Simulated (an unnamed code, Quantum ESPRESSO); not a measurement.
# Band edges of Cl-SiSi-Cl chair, 1 layer under strain, part 2 of 2

Aim: band edges, gap and stiffness of Cl-SiSi-Cl chair, 1 layer under biaxial strain.

Quantum ESPRESSO 7.5; plane-wave DFT, PBE, GBRV ultrasoft pseudopotentials; geometry by the unnamed code with PAW datasets.

So far: The structure; Relaxation with the unnamed code.

## (3) The script

Under ESM bc1 levels count from the vacuum, or from the mean of the two vacuum levels where the sheet has a dipole, so band edges at unlike strains can be compared.

Level of this step: plane-wave DFT, PBE, GBRV ultrasoft pseudopotentials (Quantum ESPRESSO 7.5).

Contents of run.py:

```python
import json
import numpy as np
from ase import Atoms
from ase.calculators.espresso import Espresso, EspressoProfile

profile = EspressoProfile(command='mpirun -n 2 pw.x -nk 2', pseudo_dir='../pseudo')
pseudopotentials = {'Cl': 'cl_pbe_v1.4.uspp.F.UPF', 'Si': 'si_pbe_v1.uspp.F.UPF'}
system = {'ecutwfc': 40, 'ecutrho': 200, 'occupations': 'smearing', 'smearing': 'fd', 'degauss': 0.002}


def calculator(name, kpts, **extra):
    data = dict(control=dict(tprnfor=True, verbosity='high', disk_io='none'),
                system=system | extra,
                electrons=dict(conv_thr=1e-09, mixing_beta=0.4, mixing_mode='plain',
                               electron_maxstep=100))
    return Espresso(profile=profile, directory=name, pseudopotentials=pseudopotentials, kpts=kpts, input_data=data)


def centre(atoms):
    z = atoms.positions[:, 2]
    atoms.positions[:, 2] -= (z.max() + z.min()) / 2  # ESM wants the slab about z = 0
    return atoms

sheet = Atoms(
    ['Cl', 'Si', 'Si', 'Cl'],
    scaled_positions=[
        [0.6666666667, 0.3333333333, 0.3779148083],
        [0.6666666667, 0.3333333333, 0.4819256230],
        [0.3333333333, 0.6666666667, 0.5180745522],
        [0.3333333333, 0.6666666667, 0.6220850165]],
    cell=[
        [3.943207331594, 0.000000000000, 0.000000000000],
        [-1.971603665797, 3.414917721549, 0.000000000000],
        [0.000000000000, 0.000000000000, 20.000000000000]],
    pbc=True)

rows = []
for strain in [-0.03, -0.015, 0.0, 0.015, 0.03]:
    atoms = sheet.copy()
    atoms.set_cell(sheet.cell.array * [[1 + strain], [1 + strain], [1]], scale_atoms=True)
    atoms = centre(atoms)
    atoms.calc = calculator(f's{strain:+.3f}', (12, 12, 1), assume_isolated='esm', esm_bc='bc1', nbnd=15)
    energy = atoms.get_potential_energy()
    levels = np.array([atoms.calc.get_eigenvalues(kpt=i) for i in range(len(atoms.calc.get_ibz_k_points()))])
    top, bottom = levels[:, 10].max(), levels[:, 11].min()
    direct = (levels[:, 11] - levels[:, 10]).min()
    rows.append([strain, energy, top, bottom, direct])
    print(f'strain {strain:+.3f}: E = {energy:.5f} eV, valence top {top:.3f}, conduction bottom {bottom:.3f}, '
          f'gap {bottom - top:.3f}, least direct gap {direct:.3f} eV')

x, energy, top, bottom, direct = np.array(rows).T
area = np.linalg.norm(np.cross(*sheet.cell[:2]))
stiffness = np.polyfit(x, energy, 2)[0] / area * 16.0218  # C11 + C12, heights clamped
print(f'valence and conduction edges move by {np.polyfit(x, top, 1)[0]:.2f} and {np.polyfit(x, bottom, 1)[0]:.2f} eV per unit biaxial strain')
print(f'C11 + C12 with clamped heights: {stiffness:.1f} N/m')
json.dump(dict(rows=rows, stiffness=stiffness), open('result.json', 'w'))
```

The run is started by

```sh
> OMP_NUM_THREADS=1 python run.py
```

Log:

```text
strain -0.030: E = -1169.67618 eV, valence top -5.791, conduction bottom -4.547, gap 1.244, least direct gap 1.244 eV
strain -0.015: E = -1169.72626 eV, valence top -5.835, conduction bottom -4.557, gap 1.278, least direct gap 1.278 eV
strain +0.000: E = -1169.74212 eV, valence top -5.869, conduction bottom -4.588, gap 1.281, least direct gap 1.281 eV
strain +0.015: E = -1169.72844 eV, valence top -5.893, conduction bottom -4.644, gap 1.249, least direct gap 1.249 eV
strain +0.030: E = -1169.68938 eV, valence top -5.910, conduction bottom -4.730, gap 1.180, least direct gap 1.180 eV
valence and conduction edges move by -1.97 and -3.02 eV per unit biaxial strain
C11 + C12 with clamped heights: 78.5 N/m
```

The input that ASE wrote for the first run, and its log:

```
&CONTROL
   verbosity        = 'high'
   tprnfor          = .true.
   disk_io          = 'none'
   pseudo_dir       = '../pseudo'
/
&SYSTEM
   nbnd             = 15
   ecutwfc          = 40
   ecutrho          = 200
   occupations      = 'smearing'
   degauss          = 0.002
   smearing         = 'fd'
   assume_isolated  = 'esm'
   esm_bc           = 'bc1'
   ntyp             = 2
   nat              = 4
   ibrav            = 0
/
&ELECTRONS
   electron_maxstep = 100
   conv_thr         = 1e-09
   mixing_mode      = 'plain'
   mixing_beta      = 0.4
/
&IONS
/
&CELL
/
&FCP
/
&RISM
/
ATOMIC_SPECIES
Cl 35.45 cl_pbe_v1.4.uspp.F.UPF
Si 28.085 si_pbe_v1.uspp.F.UPF

K_POINTS automatic
12 12 1  0 0 0

CELL_PARAMETERS angstrom
3.82491111164618 0.00000000000000 0.00000000000000
-1.91245555582309 3.31247018990253 0.00000000000000
0.00000000000000 0.00000000000000 20.00000000000000

ATOMIC_POSITIONS angstrom
Cl 1.9124555560 1.1041567299 -2.4417020820  
Si 1.9124555560 1.1041567299 -0.3614857880  
Si -0.0000000002 2.2083134600 0.3614927960  
Cl -0.0000000002 2.2083134600 2.4417020820
```

```text
Program PWSCF v.7.5 starts
[citation notice left out]

     Parallel version (MPI & OpenMP), running on       2 processor cores
     Number of MPI processes:                 2
     Threads/MPI process:                     1

     MPI processes distributed on     1 nodes
[... 1 line left out ...]

Warning: card &CELL ignored
Warning: card &FCP ignored
Warning: card &RISM ignored

     Current dimensions of program PWSCF are:
     Max number of different atomic species (ntypx) = 10
     Max number of k-points (npk) =  40000
     Max angular momentum in pseudopotentials (lmaxx) =  4
     Message from routine setup:
     using ibrav=0 with symmetry is DISCOURAGED, use correct ibrav instead

     K-points division:     npool     =       2
     Subspace diagonalization in iterative solution of the eigenvalue problem:
     a serial algorithm will be used

     G-vector sticks info
     --------------------
     sticks:   dense  smooth     PW     G-vecs:    dense   smooth      PW
     Sum         721     583    163                81687    58551    9437

     Using Slab Decomposition

     bravais-lattice index     =            0
     lattice parameter (alat)  =       7.2280  a.u.
     unit-cell volume          =    1710.0150 (a.u.)^3
     number of atoms/cell      =            4
     number of atomic types    =            2
     number of electrons       =        22.00
     number of Kohn-Sham states=           15
     kinetic-energy cutoff     =      40.0000  Ry
     charge density cutoff     =     200.0000  Ry
     scf convergence threshold =      1.0E-09
     mixing beta               =       0.4000
     number of iterations used =            8  plain     mixing
     Exchange-correlation= SLA  PW   PBE  PBE
                           (   1   4   3   4   0   0   0)

     Effective Screening Medium Method
     =================================
     Boundary Conditions: Vacuum-Slab-Vacuum
     total charge in unit cell        =   0.0000
     grid points for fit at edges     =        4

[... 10 lines left out ...]
     PseudoPot. # 1 for Cl read from file:
     ../pseudo/cl_pbe_v1.4.uspp.F.UPF
     Pseudo is Ultrasoft + core correction, Zval =  7.0
     Generated by new atomic code, or converted to UPF format
     Using radial grid of  909 points,  6 beta functions with:
                l(1) =   0
                l(2) =   0
                l(3) =   1
                l(4) =   1
                l(5) =   2
                l(6) =   2
     Q(r) pseudized with  8 coefficients,  rinner =    1.300   1.300   1.300
                                                       1.300   1.300

     PseudoPot. # 2 for Si read from file:
     ../pseudo/si_pbe_v1.uspp.F.UPF
     Pseudo is Ultrasoft + core correction, Zval =  4.0
     Generated by new atomic code, or converted to UPF format
     Using radial grid of  899 points,  6 beta functions with:
                l(1) =   0
[... 617 lines left out ...]
     estimated scf accuracy    <          1.7E-10 Ry
     smearing contrib. (-TS)   =      -0.00000000 Ry
     internal energy E=F+TS    =     -85.96962144 Ry

     The total energy is F=E-TS. E is the sum of the following terms:
     one-electron contribution =     583.72296451 Ry
     hartree contribution      =    -290.35807782 Ry
     xc contribution           =     -27.51731550 Ry
     ewald contribution        =    -351.81719263 Ry

     convergence has been achieved in  17 iterations

     negative rho (up, down):  3.032E-02 0.000E+00

     Forces acting on atoms (cartesian axes, Ry/au):

     atom    1 type  1   force =     0.00000000    0.00000000    0.00067652
     atom    2 type  2   force =    -0.00000000   -0.00000000   -0.01470577
     atom    3 type  2   force =     0.00000000   -0.00000000    0.01470577
     atom    4 type  1   force =    -0.00000000   -0.00000000   -0.00067652
     The non-local contrib.  to forces
     atom    1 type  1   force =    -0.00000000   -0.00000000    0.28771228
     atom    2 type  2   force =     0.00000000   -0.00000000   -0.15852184
     atom    3 type  2   force =     0.00000000    0.00000000    0.15852184
     atom    4 type  1   force =     0.00000000    0.00000000   -0.28771228
     The ionic contribution  to forces
     atom    1 type  1   force =    -0.00000000    0.00000000  -30.02152084
     atom    2 type  2   force =    -0.00000000    0.00000000   -1.32570261
     atom    3 type  2   force =     0.00000000   -0.00000000    1.32569032
     atom    4 type  1   force =     0.00000000   -0.00000000   30.02153314
     The local contribution  to forces
     atom    1 type  1   force =    -0.00000000    0.00000000   29.73959575
     atom    2 type  2   force =    -0.00000000    0.00000000    1.45959425
     atom    3 type  2   force =     0.00000000   -0.00000000   -1.45963933
     atom    4 type  1   force =     0.00000000   -0.00000000  -29.73960258
     The core correction contribution to forces
     atom    1 type  1   force =     0.00000000   -0.00000000   -0.00511237
     atom    2 type  2   force =     0.00000000   -0.00000000    0.00989338
     atom    3 type  2   force =    -0.00000000    0.00000000   -0.00989074
     atom    4 type  1   force =    -0.00000000    0.00000000    0.00511237
     The Hubbard contrib.    to forces
     atom    1 type  1   force =     0.00000000    0.00000000    0.00000000
     atom    2 type  2   force =     0.00000000    0.00000000    0.00000000
     atom    3 type  2   force =     0.00000000    0.00000000    0.00000000
     atom    4 type  1   force =     0.00000000    0.00000000    0.00000000
     The SCF correction term to forces
     atom    1 type  1   force =    -0.00000000    0.00000000    0.00000443
     atom    2 type  2   force =    -0.00000000   -0.00000000    0.00000368
     atom    3 type  2   force =     0.00000000   -0.00000000   -0.00000368
     atom    4 type  1   force =     0.00000000   -0.00000000   -0.00000443

     Total force =     0.020819     Total SCF correction =     0.000008
     Message from routine punch:
     Nothing written, as per user request (disk_io='none')

[... 1 line left out ...]

[... 1 line left out ...]

[... 1 line left out ...]

[... 3 lines left out ...]

[... 1 line left out ...]

[... 2 lines left out ...]

[... 1 line left out ...]

[... 1 line left out ...]

=------------------------------------------------------------------------------=
   JOB DONE.
=------------------------------------------------------------------------------=
```

This step gave:

```
biaxial stiffness : 78.49 N/m
```

Band edge from the vacuum level against biaxial strain:

```tsv
biaxial strain (%)	valence top (eV)	conduction bottom (eV)
-3.00	-5.79	-4.55
-1.50	-5.83	-4.56
0.00	-5.87	-4.59
1.50	-5.89	-4.64
3.00	-5.91	-4.73
```

Table of gap by biaxial strain:

```tsv
biaxial strain (%)	on the mesh (eV)	least direct (eV)
-3.00	1.24	1.24
-1.50	1.28	1.28
0.00	1.28	1.28
1.50	1.25	1.25
3.00	1.18	1.18
```

The energy over the lowest by biaxial strain:

```tsv
biaxial strain (%)	energy over the lowest (meV)
-3.00	65.9
-1.50	15.9
0.00	0
1.50	13.7
3.00	52.7
```

## (4) Running the series: RPBE, GBRV ultrasoft

Level of this step: plane-wave DFT, RPBE, GBRV ultrasoft pseudopotentials made under PBE (Quantum ESPRESSO 7.5). input_dft overrides the functional of the files.

run.py is the input of step 3 with these lines changed:

```diff
@@ -7,3 +7,3 @@
 pseudopotentials = {'Cl': 'cl_pbe_v1.4.uspp.F.UPF', 'Si': 'si_pbe_v1.uspp.F.UPF'}
-system = {'ecutwfc': 40, 'ecutrho': 200, 'occupations': 'smearing', 'smearing': 'fd', 'degauss': 0.002}
+system = {'ecutwfc': 40, 'ecutrho': 200, 'input_dft': 'rpbe', 'occupations': 'smearing', 'smearing': 'fd', 'degauss': 0.002}
```

The run is started by

```sh
> OMP_NUM_THREADS=1 python run.py
```

Log:

```text
strain -0.030: E = -1171.02290 eV, valence top -5.762, conduction bottom -4.417, gap 1.346, least direct gap 1.346 eV
strain -0.015: E = -1171.09327 eV, valence top -5.807, conduction bottom -4.425, gap 1.382, least direct gap 1.382 eV
strain +0.000: E = -1171.12836 eV, valence top -5.842, conduction bottom -4.457, gap 1.385, least direct gap 1.385 eV
strain +0.015: E = -1171.13284 eV, valence top -5.868, conduction bottom -4.518, gap 1.350, least direct gap 1.350 eV
strain +0.030: E = -1171.11089 eV, valence top -5.885, conduction bottom -4.609, gap 1.276, least direct gap 1.276 eV
valence and conduction edges move by -2.05 and -3.19 eV per unit biaxial strain
C11 + C12 with clamped heights: 81.3 N/m
```

Numbers from this step:

| Quantity | Value |
| --- | --- |
| biaxial stiffness | 81.30 N/m |

The band edge from the vacuum level by biaxial strain:

```tsv
biaxial strain (%)	valence top (eV)	conduction bottom (eV)
-3.00	-5.76	-4.42
-1.50	-5.81	-4.43
0.00	-5.84	-4.46
1.50	-5.87	-4.52
3.00	-5.89	-4.61
```

Gap against biaxial strain:

```tsv
biaxial strain (%)	on the mesh (eV)	least direct (eV)
-3.00	1.35	1.35
-1.50	1.38	1.38
0.00	1.39	1.39
1.50	1.35	1.35
3.00	1.28	1.28
```

Energy over the lowest against biaxial strain:

```tsv
biaxial strain (%)	energy over the lowest (meV)
-3.00	110
-1.50	39.6
0.00	4.48
1.50	0
3.00	21.9
```

## (5) By hand

Under equal strain ε in the plane, E = A (C11 + C12) ε². From the points at ±1.5 %: d²E/dε² = (15.87 + 13.68 − 2 × 0.00) meV / 0.015² = 131 eV, and 131/(2 × 13.466 Å²) × 16.02 = 78 N/m.

## (6) What came out

```yaml
c11_c12_heights_clamped_pbe_gbrv_ultrasoft: 78 N/m
gap_on_the_mesh_at_zero_strain_pbe_gbrv_ultrasoft: 1.28 eV
valence_top_below_the_vacuum_at_zero_strain_pbe_gbrv_ultrasoft: 5.87 eV
shift_of_the_valence_top_per_unit_biaxial_strain_pbe_gbrv_ultrasoft: -2.0 eV
shift_of_the_conduction_bottom_per_unit_biaxial_strain_pbe_gbrv_ultrasoft: -3.0 eV
c11_c12_heights_clamped_rpbe_gbrv_ultrasoft_made_under_pbe: 81 N/m
gap_on_the_mesh_at_zero_strain_rpbe_gbrv_ultrasoft_made_under_pbe: 1.39 eV
valence_top_below_the_vacuum_at_zero_strain_rpbe_gbrv_ultrasoft_made_under_pbe: 5.84 eV
shift_of_the_valence_top_per_unit_biaxial_strain_rpbe_gbrv_ultrasoft_made_under_pbe: -2.0 eV
shift_of_the_conduction_bottom_per_unit_biaxial_strain_rpbe_gbrv_ultrasoft_made_under_pbe: -3.2 eV
```

What this shows: The sheet's biaxial stiffness comes to 78 N/m and its gap at zero strain to 1.28 eV (PBE, GBRV ultrasoft). From −3 % to +3 % the gap on the mesh goes from 1.24 to 1.18 eV, through a peak of 1.28 eV; it is direct at every strain. Heights are clamped under strain, which makes a sheet with several atomic planes too stiff. Zero strain is the PBE cell; under RPBE the energy is lowest near +1.1 %, so its stiffness is taken away from its own minimum. Semilocal gaps are too small.

[Logs are printed without paths, hosts, clocks, repeated set-up lines and the standing remarks that a program may print on its own settings, such as how far it seeks lower states.]

[Hosts, paths, dates, database ids (printed as entryN), source tags and the programs' standing remarks are cut or masked in the printed files.]

[Maps of the electrostatic potential energy from the unnamed code leave out the sawtooth potential of an applied field or a dipole correction, so their vacuum need not be flat; planar profiles and work functions include it.]
